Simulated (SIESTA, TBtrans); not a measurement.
# 1 layer of Pt in Fe(100), on the host's in-plane sites: electron transport, first of a series

How does the conductance change along a series of junctions, the first being 1 layer of Pt in Fe(100), on the host's in-plane sites? The current runs along the third cell vector; the first and last atoms are layers of the leads.

Calculated with SIESTA 5.4.2 and TBtrans 5.4.2; PBE, numerical atomic orbitals (SZP), PseudoDojo norm-conserving files converted to PSML; Green functions with half-infinite leads, in the first sound run; inputs show where later runs differ.

Report form: the programs' logs are mostly left out.

## 1. The structure

The cell holds 18 atoms: 17 Fe and 1 Pt. Cell: a = 2.830 Å, b = 2.830 Å, c = 26.008 Å, α = 90.0°, β = 90.0°, γ = 90.0°. Regions: left electrode layer, 6 atoms (6 Fe); scattering region, 6 atoms (5 Fe and 1 Pt); right electrode layer, 6 atoms (6 Fe). The structure's axis is c.

Coordinates:

```xyz
18
Lattice="2.8300 0.0000 0.0000 0.0000 2.8300 0.0000 0.0000 0.0000 26.0082" Properties=species:S:1:pos:R:3 pbc="T T T"
Fe    0.0000    0.0000    0.7075
Fe    1.4150    1.4150    2.1225
Fe    0.0000    0.0000    3.5375
Fe    1.4150    1.4150    4.9525
Fe    0.0000    0.0000    6.3675
Fe    1.4150    1.4150    7.7825
Fe    0.0000    0.0000    9.1975
Fe    1.4150    1.4150   10.6125
Pt    0.0000    0.0000   12.2966
Fe    1.4150    1.4150   13.9807
Fe    0.0000    0.0000   15.3957
Fe    1.4150    1.4150   16.8107
Fe    0.0000    0.0000   18.2257
Fe    1.4150    1.4150   19.6407
Fe    0.0000    0.0000   21.0557
Fe    1.4150    1.4150   22.4707
Fe    0.0000    0.0000   23.8857
Fe    1.4150    1.4150   25.3007
```

## 2. One principal layer of the lead

First the electrode alone: a periodic run of one principal layer, saved for the self-energies. Its Fermi level is the reference for all that follows.

Contents of ELEC.fdf:

```
SystemLabel ELEC
NumberOfAtoms 6
NumberOfSpecies 2
%block ChemicalSpeciesLabel
  1 26 Fe
  2 78 Pt
%endblock ChemicalSpeciesLabel
LatticeConstant 1.0 Ang
%block LatticeVectors
  2.830000 0.000000 0.000000
  0.000000 2.830000 0.000000
  0.000000 0.000000 8.490000
%endblock LatticeVectors
AtomicCoordinatesFormat Ang
%block AtomicCoordinatesAndAtomicSpecies
  0.000000 0.000000 0.707500 1
  1.415000 1.415000 2.122500 1
  0.000000 0.000000 3.537500 1
  1.415000 1.415000 4.952500 1
  0.000000 0.000000 6.367500 1
  1.415000 1.415000 7.782500 1
%endblock AtomicCoordinatesAndAtomicSpecies
%block DM.InitSpin
  1 2.50
  2 2.50
  3 2.50
  4 2.50
  5 2.50
  6 2.50
%endblock DM.InitSpin
XC.Functional GGA
XC.Authors PBE
PAO.BasisSize SZP
PAO.EnergyShift 0.01 Ry
PAO.SplitNorm 0.15
Mesh.Cutoff 300 Ry
ElectronicTemperature 300 K
Spin polarized
MaxSCFIterations 200
SCF.MustConverge true
SCF.DM.Tolerance 0.0001
SCF.H.Tolerance 0.001 eV
SCF.Mixer.Method Pulay
SCF.Mixer.Weight 0.05
SCF.Mixer.History 10
WriteMullikenPop 1
%block kgrid.MonkhorstPack
  10 0 0 0.0
  0 10 0 0.0
  0 0 12 0.0
%endblock kgrid.MonkhorstPack
Diag.ParallelOverK true
TS.HS.Save true
TS.DE.Save true
```

Started as:

```console
$ OMP_NUM_THREADS=1 mpirun -n 4 siesta ELEC.fdf > s0.lead.out
```

Run time: 34 s. Hardware: 4 MPI ranks of Arm Neoverse V1, shared host; peak memory 0.72 GiB.

This step gave:

```yaml
free_energy: -20454.7926 eV
fermi_energy: -4.161 eV
orbitals: 78
largest_coupling_past_the_next_principal_layer: 0 eV
```

SIESTA lists orbital radii in bohr. The longest on the lead's atoms, 6.58 bohr, is 3.48 Å, so two such orbitals overlap up to 6.96 Å; the nearest atoms of layers two apart are 10.11 Å apart. The projectors of the pseudopotentials let the Hamiltonian reach a little farther than the overlap.

A principal layer may touch only the next one. The stored Hamiltonian has no element past the next layer.

## 3. Self-consistent junction, 0 V, 18 atoms, case layers 1

This step: PBE, numerical atomic orbitals (SZP), PseudoDojo norm-conserving files converted to PSML; periodic run of the junction (SIESTA 5.4.2).

The junction runs as a periodic cell, and its Hamiltonian is saved for the transmission.

Contents of DEV.fdf:

```
SystemLabel DEV
NumberOfAtoms 18
NumberOfSpecies 2
%block ChemicalSpeciesLabel
  1 26 Fe
  2 78 Pt
%endblock ChemicalSpeciesLabel
LatticeConstant 1.0 Ang
%block LatticeVectors
  2.830000 0.000000 0.000000
  0.000000 2.830000 0.000000
  0.000000 0.000000 26.008164
%endblock LatticeVectors
AtomicCoordinatesFormat Ang
%block AtomicCoordinatesAndAtomicSpecies
  0.000000 0.000000 0.707500 1
  1.415000 1.415000 2.122500 1
  0.000000 0.000000 3.537500 1
  1.415000 1.415000 4.952500 1
  0.000000 0.000000 6.367500 1
  1.415000 1.415000 7.782500 1
  0.000000 0.000000 9.197500 1
  1.415000 1.415000 10.612500 1
  0.000000 0.000000 12.296582 2
  1.415000 1.415000 13.980664 1
  0.000000 0.000000 15.395664 1
  1.415000 1.415000 16.810664 1
  0.000000 0.000000 18.225664 1
  1.415000 1.415000 19.640664 1
  0.000000 0.000000 21.055664 1
  1.415000 1.415000 22.470664 1
  0.000000 0.000000 23.885664 1
  1.415000 1.415000 25.300664 1
%endblock AtomicCoordinatesAndAtomicSpecies
%block DM.InitSpin
  1 2.50
  2 2.50
  3 2.50
  4 2.50
  5 2.50
  6 2.50
  7 2.50
  8 2.50
  10 2.50
  11 2.50
  12 2.50
  13 2.50
  14 2.50
  15 2.50
  16 2.50
  17 2.50
  18 2.50
%endblock DM.InitSpin
XC.Functional GGA
XC.Authors PBE
PAO.BasisSize SZP
PAO.EnergyShift 0.01 Ry
PAO.SplitNorm 0.15
Mesh.Cutoff 300 Ry
ElectronicTemperature 300 K
Spin polarized
MaxSCFIterations 200
SCF.MustConverge true
SCF.DM.Tolerance 0.0001
SCF.H.Tolerance 0.001 eV
SCF.Mixer.Method Pulay
SCF.Mixer.Weight 0.05
SCF.Mixer.History 10
WriteMullikenPop 1
%block kgrid.MonkhorstPack
  10 0 0 0.0
  0 10 0 0.0
  0 0 2 0.0
%endblock kgrid.MonkhorstPack
%block TS.Elecs
  Left
  Right
%endblock TS.Elecs
%block TS.Elec.Left
  HS ELEC.TSHS
  DM-init bulk
  chemical-potential Left
  semi-inf-direction -A3
  electrode-position 1
  bulk true
  Eta 0.0001 eV
  Out-of-core true
  tbt.Out-of-core false
%endblock TS.Elec.Left
%block TS.Elec.Right
  HS ELEC.TSHS
  DM-init bulk
  chemical-potential Right
  semi-inf-direction +A3
  electrode-position end -1
  bulk true
  Eta 0.0001 eV
  Out-of-core true
  tbt.Out-of-core false
%endblock TS.Elec.Right
%block TS.ChemPots
  Left
  Right
%endblock TS.ChemPots
%block TS.ChemPot.Left
  mu V/2
  contour.eq
    begin
      C-Left
      T-Left
    end
%endblock TS.ChemPot.Left
%block TS.Contour.C-Left
  part circle
  from -120.0 eV + V/2 to -10 kT + V/2
  points 40
  method g-legendre
%endblock TS.Contour.C-Left
%block TS.Contour.T-Left
  part tail
  from prev to inf
  points 10
  method g-fermi
%endblock TS.Contour.T-Left
%block TS.ChemPot.Right
  mu -V/2
  contour.eq
    begin
      C-Right
      T-Right
    end
%endblock TS.ChemPot.Right
%block TS.Contour.C-Right
  part circle
  from -120.0 eV - V/2 to -10 kT - V/2
  points 40
  method g-legendre
%endblock TS.Contour.C-Right
%block TS.Contour.T-Right
  part tail
  from prev to inf
  points 10
  method g-fermi
%endblock TS.Contour.T-Right
TS.Elecs.Neglect.Principal true
TS.Contours.Eq.Pole 2.5 eV
%block TS.Contours.nEq
  neq
%endblock TS.Contours.nEq
%block TS.Contour.nEq.neq
  part line
  from -|V|/2 - 5 kT to |V|/2 + 5 kT
  delta 0.02 eV
  method mid-rule
%endblock TS.Contour.nEq.neq
Diag.ParallelOverK true
SaveElectrostaticPotential true
DM.UseSaveDM true
SolutionMethod diagon
TS.HS.Save true
```

Started as:

```console
$ OMP_NUM_THREADS=1 mpirun -n 4 siesta DEV.fdf > s0.scf0.out
```

Elapsed: 4.1 min, on 4 MPI ranks; peak memory 0.9 GiB.

This step gave:

```
free energy  : -61507.9739 eV
Fermi energy : -3.873 eV
orbitals     : 234
```

Mulliken moment by atom:

| atom | Mulliken moment (μB) |
| --- | --- |
| Fe1 | 2.14 |
| Fe2 | 2.14 |
| Fe3 | 2.15 |
| Fe4 | 2.12 |
| Fe5 | 2.14 |
| Fe6 | 2.25 |
| Fe7 | 2.38 |
| Fe8 | 2.96 |
| Pt9 | 0.31 |
| Fe10 | 2.96 |
| Fe11 | 2.38 |
| Fe12 | 2.25 |
| Fe13 | 2.14 |
| Fe14 | 2.12 |
| Fe15 | 2.15 |
| Fe16 | 2.14 |
| Fe17 | 2.14 |
| Fe18 | 2.13 |

This run is periodic; the leads' self-energies come in only at the next step.

## 4. Transmission at zero bias, 18 atoms, case layers 1

This step: PBE, numerical atomic orbitals (SZP), PseudoDojo norm-conserving files converted to PSML; Hamiltonian of the periodic cell between leads' self-energies (TBtrans 5.4.2).

With the Hamiltonian fixed, the transmission follows on an energy grid along the real axis; no further self-consistency is needed.

Contents of TBT.fdf:

```
TS.Voltage 0 eV
TBT.HS DEV.TSHS
%block TBT.k
  18 0 0 0.0
  0 18 0 0.0
  0 0 1 0.0
%endblock TBT.k
%block TBT.Contour.line
  from -1.02 eV to 1.02 eV
  delta 0.04 eV
  method mid-rule
%endblock TBT.Contour.line
TBT.T.Bulk true
TBT.DOS.Gf true
TBT.T.Eig 0
TBT.Elecs.Eta 0.0001 eV
%include DEV.fdf
```

Started as:

```console
$ OMP_NUM_THREADS=1 mpirun -n 4 tbtrans TBT.fdf > s0.tbt0.out
```

Run time: 3.3 min. Hardware: 4 MPI ranks; peak memory 0.25 GiB.

This step gave:

- transmission of spin up: 0.9678
- transmission of spin down: 0.2640
- open channels, spin up: 2.047
- open channels, spin down: 0.6721
- conductance: 0.6039 G₀
- conductance per area: 5.84e14 S/m²

Each spin. Transmission against energy, zero at the Fermi level:

| energy (eV) | up | down |
| --- | --- | --- |
| -1.000 | 0.927 | 0.640 |
| -0.960 | 1.04 | 0.629 |
| -0.880 | 1.12 | 0.630 |
| -0.840 | 1.19 | 0.640 |
| -0.800 | 1.23 | 0.612 |
| -0.720 | 1.23 | 0.551 |
| -0.680 | 1.19 | 0.528 |
| -0.640 | 1.17 | 0.523 |
| -0.560 | 1.19 | 0.481 |
| -0.520 | 1.13 | 0.459 |
| -0.440 | 1.05 | 0.375 |
| -0.400 | 1.01 | 0.374 |
| -0.360 | 0.995 | 0.355 |
| -0.280 | 1.05 | 0.320 |
| -0.240 | 1.03 | 0.299 |
| -0.200 | 1.02 | 0.252 |
| -0.120 | 0.985 | 0.230 |
| -0.080 | 0.983 | 0.240 |
| -0.040 | 0.981 | 0.229 |
| 0.000 | 0.968 | 0.264 |
| 0.040 | 0.934 | 0.242 |
| 0.080 | 0.930 | 0.236 |
| 0.120 | 0.947 | 0.270 |
| 0.160 | 0.958 | 0.237 |
| 0.200 | 0.932 | 0.242 |
| 0.240 | 0.925 | 0.240 |
| 0.280 | 0.934 | 0.255 |
| 0.360 | 0.983 | 0.229 |
| 0.400 | 0.994 | 0.222 |
| 0.440 | 0.993 | 0.218 |
| 0.520 | 1.01 | 0.233 |
| 0.560 | 1.02 | 0.255 |
| 0.640 | 1.03 | 0.296 |
| 0.680 | 1.03 | 0.302 |
| 0.720 | 1.03 | 0.301 |
| 0.800 | 1.03 | 0.416 |
| 0.840 | 1.05 | 0.435 |
| 0.880 | 1.05 | 0.473 |
| 0.960 | 1.05 | 0.677 |
| 1.000 | 1.09 | 0.621 |

At the mean Fermi level; k in fractions of b1, b2. Transmission by k, spin up, the first 40 of 164 rows:

| k1 | k2 | weight | t |
| --- | --- | --- | --- |
| -0.4444 | 0 | 0.006173 | 1.045 |
| -0.3889 | 0 | 0.006173 | 1.084 |
| -0.3333 | 0 | 0.006173 | 1.078 |
| -0.2778 | 0 | 0.006173 | 1.065 |
| -0.2222 | 0 | 0.006173 | 1.049 |
| -0.1667 | 0 | 0.006173 | 1.025 |
| -0.1111 | 0 | 0.006173 | 1.15 |
| -0.05556 | 0 | 0.006173 | 1.103 |
| 0 | 0 | 0.003086 | 1.115 |
| 0.5 | 0 | 0.003086 | 0.2827 |
| -0.4444 | 0.05556 | 0.006173 | 1.029 |
| -0.3889 | 0.05556 | 0.006173 | 1.049 |
| -0.3333 | 0.05556 | 0.006173 | 1.049 |
| -0.2778 | 0.05556 | 0.006173 | 1.042 |
| -0.2222 | 0.05556 | 0.006173 | 1.036 |
| -0.1667 | 0.05556 | 0.006173 | 0.9989 |
| -0.1111 | 0.05556 | 0.006173 | 1.2 |
| -0.05556 | 0.05556 | 0.006173 | 1.083 |
| 0 | 0.05556 | 0.006173 | 1.103 |
| 0.05556 | 0.05556 | 0.006173 | 1.083 |
| 0.1111 | 0.05556 | 0.006173 | 1.2 |
| 0.1667 | 0.05556 | 0.006173 | 0.9989 |
| 0.2222 | 0.05556 | 0.006173 | 1.036 |
| 0.2778 | 0.05556 | 0.006173 | 1.042 |
| 0.3333 | 0.05556 | 0.006173 | 1.049 |
| 0.3889 | 0.05556 | 0.006173 | 1.049 |
| 0.4444 | 0.05556 | 0.006173 | 1.029 |
| 0.5 | 0.05556 | 0.006173 | 1.23e-7 |
| -0.4444 | 0.1111 | 0.006173 | 0.9939 |
| -0.3889 | 0.1111 | 0.006173 | 0.9988 |
| -0.3333 | 0.1111 | 0.006173 | 1.004 |
| -0.2778 | 0.1111 | 0.006173 | 1.015 |
| -0.2222 | 0.1111 | 0.006173 | 1.058 |
| -0.1667 | 0.1111 | 0.006173 | 1.074 |
| -0.1111 | 0.1111 | 0.006173 | 1.101 |
| -0.05556 | 0.1111 | 0.006173 | 1.2 |
| 0 | 0.1111 | 0.006173 | 1.15 |
| 0.05556 | 0.1111 | 0.006173 | 1.2 |
| 0.1111 | 0.1111 | 0.006173 | 1.101 |
| 0.1667 | 0.1111 | 0.006173 | 1.074 |

Mulliken DOS an atom, spin up over height of the atomic layer and energy from the Fermi level.

Ten even steps from '0' (0.11 states/eV) to '9' (3.51 states/eV), each cell a mean:
```
000000
000000
000000
000000
000000
000000
000000
000000
000000
000001
100001
100011
100011
100012
200012
200021
210122
211122
210122
211123
310124
911196
```
Columns: height of the atomic layer (Å) from 9.20 to 16.8 (not evenly spaced); rows upwards: energy from the Fermi level (eV) from -1 to 1.

At the mean Fermi level; k in fractions of b1, b2. Transmission by k, spin down, the first 40 of 164 rows:

| k1 | k2 | weight | t |
| --- | --- | --- | --- |
| -0.4444 | 0 | 0.006173 | 0.9794 |
| -0.3889 | 0 | 0.006173 | 0.9959 |
| -0.3333 | 0 | 0.006173 | 0.858 |
| -0.2778 | 0 | 0.006173 | 0.5675 |
| -0.2222 | 0 | 0.006173 | 0.6852 |
| -0.1667 | 0 | 0.006173 | 0.7089 |
| -0.1111 | 0 | 0.006173 | 0.7105 |
| -0.05556 | 0 | 0.006173 | 0.7322 |
| 0 | 0 | 0.003086 | 1.492 |
| 0.5 | 0 | 0.003086 | 0.7882 |
| -0.4444 | 0.05556 | 0.006173 | 0.4549 |
| -0.3889 | 0.05556 | 0.006173 | 0.2397 |
| -0.3333 | 0.05556 | 0.006173 | 0.05163 |
| -0.2778 | 0.05556 | 0.006173 | 0.1021 |
| -0.2222 | 0.05556 | 0.006173 | 0.9798 |
| -0.1667 | 0.05556 | 0.006173 | 1.331 |
| -0.1111 | 0.05556 | 0.006173 | 1.08 |
| -0.05556 | 0.05556 | 0.006173 | 0.8038 |
| 0 | 0.05556 | 0.006173 | 0.7322 |
| 0.05556 | 0.05556 | 0.006173 | 0.8038 |
| 0.1111 | 0.05556 | 0.006173 | 1.08 |
| 0.1667 | 0.05556 | 0.006173 | 1.331 |
| 0.2222 | 0.05556 | 0.006173 | 0.9798 |
| 0.2778 | 0.05556 | 0.006173 | 0.1021 |
| 0.3333 | 0.05556 | 0.006173 | 0.05163 |
| 0.3889 | 0.05556 | 0.006173 | 0.2397 |
| 0.4444 | 0.05556 | 0.006173 | 0.4549 |
| 0.5 | 0.05556 | 0.006173 | 2.63e-5 |
| -0.4444 | 0.1111 | 0.006173 | 1.97e-7 |
| -0.3889 | 0.1111 | 0.006173 | 7.09e-6 |
| -0.3333 | 0.1111 | 0.006173 | 0.03481 |
| -0.2778 | 0.1111 | 0.006173 | 0.04515 |
| -0.2222 | 0.1111 | 0.006173 | 0.07427 |
| -0.1667 | 0.1111 | 0.006173 | 0.968 |
| -0.1111 | 0.1111 | 0.006173 | 1.367 |
| -0.05556 | 0.1111 | 0.006173 | 1.08 |
| 0 | 0.1111 | 0.006173 | 0.7105 |
| 0.05556 | 0.1111 | 0.006173 | 1.08 |
| 0.1111 | 0.1111 | 0.006173 | 1.367 |
| 0.1667 | 0.1111 | 0.006173 | 0.968 |

Mulliken DOS an atom, spin down over height of the atomic layer and energy from the Fermi level.

Values in states/eV, 22 rows by 6 columns, each cell a mean:
```
0.61 1.19 0.58 1.20 0.59 0.64
0.40 0.72 0.39 0.72 0.39 0.47
0.35 0.77 0.48 0.77 0.34 0.41
0.28 0.85 0.26 0.91 0.29 0.39
0.18 0.51 0.19 0.50 0.17 0.30
0.16 0.52 0.18 0.51 0.16 0.26
0.14 0.47 0.15 0.46 0.14 0.23
0.18 0.62 0.19 0.61 0.17 0.22
0.15 0.48 0.13 0.47 0.14 0.18
0.19 0.60 0.14 0.59 0.18 0.15
0.34 1.39 0.31 1.33 0.30 0.27
0.31 0.74 0.15 0.72 0.29 0.19
0.30 0.38 0.07 0.37 0.30 0.16
0.33 0.31 0.06 0.31 0.36 0.22
0.34 0.29 0.07 0.29 0.36 0.32
0.43 0.37 0.08 0.38 0.47 0.47
0.66 0.47 0.10 0.46 0.71 0.78
0.75 0.50 0.11 0.49 0.83 0.91
0.84 0.54 0.12 0.52 0.94 1.04
0.92 0.59 0.14 0.57 0.99 1.05
0.98 0.62 0.15 0.59 1.08 1.18
1.03 0.65 0.16 0.62 1.11 1.20
```
Columns: height of the atomic layer (Å) from 9.20 to 16.8 (not evenly spaced); rows upwards: energy from the Fermi level (eV) from -1 to 1.

Each spin. Table of open channels of the lead by energy, zero at the Fermi level:

| energy (eV) | up | down |
| --- | --- | --- |
| -1.000 | 2.45 | 2.54 |
| -0.960 | 2.67 | 2.54 |
| -0.880 | 2.83 | 2.54 |
| -0.840 | 2.64 | 2.54 |
| -0.800 | 2.58 | 2.39 |
| -0.720 | 2.47 | 2.28 |
| -0.680 | 2.37 | 2.19 |
| -0.640 | 2.32 | 2.01 |
| -0.560 | 2.42 | 1.89 |
| -0.520 | 2.37 | 1.76 |
| -0.440 | 2.21 | 1.28 |
| -0.400 | 2.15 | 1.15 |
| -0.360 | 2.18 | 1.03 |
| -0.280 | 2.29 | 0.894 |
| -0.240 | 2.23 | 0.869 |
| -0.200 | 2.15 | 0.783 |
| -0.120 | 2.15 | 0.734 |
| -0.080 | 2.12 | 0.685 |
| -0.040 | 2.10 | 0.660 |
| 0.000 | 2.05 | 0.672 |
| 0.040 | 2.07 | 0.678 |
| 0.080 | 1.92 | 0.666 |
| 0.120 | 1.95 | 0.666 |
| 0.200 | 1.75 | 0.691 |
| 0.240 | 1.58 | 0.777 |
| 0.280 | 1.40 | 0.777 |
| 0.360 | 1.22 | 0.802 |
| 0.400 | 1.20 | 0.814 |
| 0.440 | 1.14 | 0.845 |
| 0.520 | 1.10 | 0.974 |
| 0.560 | 1.10 | 1.07 |
| 0.640 | 1.11 | 1.07 |
| 0.680 | 1.11 | 1.13 |
| 0.720 | 1.12 | 1.18 |
| 0.800 | 1.14 | 1.43 |
| 0.840 | 1.17 | 1.48 |
| 0.880 | 1.17 | 1.69 |
| 0.960 | 1.14 | 1.91 |
| 1.000 | 1.19 | 2.01 |

Each spin; device region. The density of states by energy, zero at the Fermi level; read off at these points; values in states/eV:

| energy (eV) | up | down |
| --- | --- | --- |
| -1.000 | 9.19 | 4.80 |
| -0.960 | 15.2 | 4.76 |
| -0.920 | 5.28 | 4.68 |
| -0.800 | 4.67 | 4.23 |
| -0.720 | 4.25 | 4.04 |
| -0.600 | 4.02 | 3.42 |
| -0.560 | 5.60 | 3.31 |
| -0.520 | 3.68 | 3.38 |
| -0.440 | 3.48 | 2.39 |
| -0.320 | 3.27 | 1.65 |
| -0.240 | 3.08 | 1.58 |
| -0.160 | 2.67 | 1.52 |
| -0.040 | 2.35 | 2.57 |
| 0.000 | 2.22 | 2.04 |
| 0.040 | 2.02 | 6.65 |
| 0.160 | 1.62 | 1.47 |
| 0.240 | 1.23 | 1.46 |
| 0.320 | 1.04 | 2.36 |
| 0.440 | 0.863 | 1.60 |
| 0.520 | 0.832 | 1.86 |
| 0.600 | 0.838 | 1.93 |
| 0.720 | 0.944 | 1.64 |
| 0.800 | 0.883 | 4.44 |
| 0.920 | 0.841 | 3.81 |
| 1.000 | 0.891 | 4.58 |

The conductance is 0.604 G0. By hand: With G0 = 2e²/h = 77.48 µS, G = 0.604 × 77.48 µS = 46.8 µS, a resistance of 21.4 kΩ a cell. Per area that is a resistance of 0.00171 Ω µm².

## 5. Self-consistent junction, 0 V, 18 atoms, case layers 2

This step: PBE, numerical atomic orbitals (SZP), PseudoDojo norm-conserving files converted to PSML; periodic run of the junction (SIESTA 5.4.2).

System of this step: 2 layers of Pt in Fe(100), on the host's in-plane sites. The cell holds 18 atoms: 16 Fe and 2 Pt. Cell: a = 2.830 Å, b = 2.830 Å, c = 26.546 Å, α = 90.0°, β = 90.0°, γ = 90.0°. Regions: left electrode layer, 6 atoms (6 Fe); scattering region, 6 atoms (4 Fe and 2 Pt); right electrode layer, 6 atoms (6 Fe). The structure's axis is c.

Changed here: layers 2.

Edit DEV.fdf of step 3 so:

```diff
@@ -11,3 +11,3 @@
   0.000000 2.830000 0.000000
-  0.000000 0.000000 26.008164
+  0.000000 0.000000 26.546328
 %endblock LatticeVectors
@@ -24,11 +24,11 @@
   0.000000 0.000000 12.296582 2
-  1.415000 1.415000 13.980664 1
-  0.000000 0.000000 15.395664 1
-  1.415000 1.415000 16.810664 1
-  0.000000 0.000000 18.225664 1
-  1.415000 1.415000 19.640664 1
-  0.000000 0.000000 21.055664 1
-  1.415000 1.415000 22.470664 1
-  0.000000 0.000000 23.885664 1
-  1.415000 1.415000 25.300664 1
+  1.415000 1.415000 14.249746 2
+  0.000000 0.000000 15.933828 1
+  1.415000 1.415000 17.348828 1
+  0.000000 0.000000 18.763828 1
+  1.415000 1.415000 20.178828 1
+  0.000000 0.000000 21.593828 1
+  1.415000 1.415000 23.008828 1
+  0.000000 0.000000 24.423828 1
+  1.415000 1.415000 25.838828 1
 %endblock AtomicCoordinatesAndAtomicSpecies
@@ -43,3 +43,2 @@
   8 2.50
-  10 2.50
   11 2.50
```

Started as:

```console
$ OMP_NUM_THREADS=1 mpirun -n 4 siesta DEV.fdf > s1.scf0.out
```

Run time: 3.4 min. Hardware: 4 MPI ranks; peak memory 0.9 GiB.

Mulliken moment by atom:

| atom | Mulliken moment (μB) |
| --- | --- |
| Fe1 | 2.13 |
| Fe2 | 2.13 |
| Fe3 | 2.16 |
| Fe4 | 2.11 |
| Fe5 | 2.13 |
| Fe6 | 2.21 |
| Fe7 | 2.35 |
| Fe8 | 2.95 |
| Pt9 | 0.22 |
| Pt10 | 0.22 |
| Fe11 | 2.95 |
| Fe12 | 2.35 |
| Fe13 | 2.21 |
| Fe14 | 2.13 |
| Fe15 | 2.11 |
| Fe16 | 2.16 |
| Fe17 | 2.13 |
| Fe18 | 2.13 |

## 6. T(E) at 0 V, 18 atoms, case layers 2

This step: PBE, numerical atomic orbitals (SZP), PseudoDojo norm-conserving files converted to PSML; Hamiltonian of the periodic cell between leads' self-energies (TBtrans 5.4.2).

TBT.fdf is that of step 4.

Started as:

```console
$ OMP_NUM_THREADS=1 mpirun -n 4 tbtrans TBT.fdf > s1.tbt0.out
```

Run time: 3.3 min. Hardware: 4 MPI ranks; peak memory 0.26 GiB.

Each spin. Transmission against energy, zero at the Fermi level:

| energy (eV) | up | down |
| --- | --- | --- |
| -1.000 | 1.04 | 0.439 |
| -0.920 | 1.34 | 0.418 |
| -0.800 | 1.44 | 0.411 |
| -0.720 | 1.49 | 0.332 |
| -0.600 | 1.47 | 0.285 |
| -0.560 | 1.49 | 0.283 |
| -0.520 | 1.39 | 0.243 |
| -0.440 | 1.24 | 0.210 |
| -0.320 | 1.06 | 0.184 |
| -0.240 | 1.00 | 0.181 |
| -0.160 | 0.913 | 0.149 |
| -0.040 | 0.838 | 0.105 |
| 0.000 | 0.830 | 0.0989 |
| 0.040 | 0.813 | 0.127 |
| 0.160 | 0.810 | 0.159 |
| 0.240 | 0.797 | 0.170 |
| 0.320 | 0.828 | 0.189 |
| 0.440 | 0.872 | 0.189 |
| 0.520 | 0.898 | 0.220 |
| 0.600 | 0.907 | 0.219 |
| 0.720 | 0.905 | 0.289 |
| 0.800 | 0.916 | 0.360 |
| 0.920 | 0.932 | 0.432 |
| 1.000 | 0.941 | 0.457 |

The conductance is 0.470 G0, 22 % under that of the case layers 1. Per area that is a resistance of 0.00220 Ω µm².

(Part 1 of 2 ends here.)

[Logs are printed without paths, hosts, clocks, repeated set-up lines and the standing remarks that a program may print on its own settings, such as how far it seeks lower states.]

[Hosts, paths, dates, database ids (printed as entryN), source tags and the programs' standing remarks are cut or masked in the printed files.]
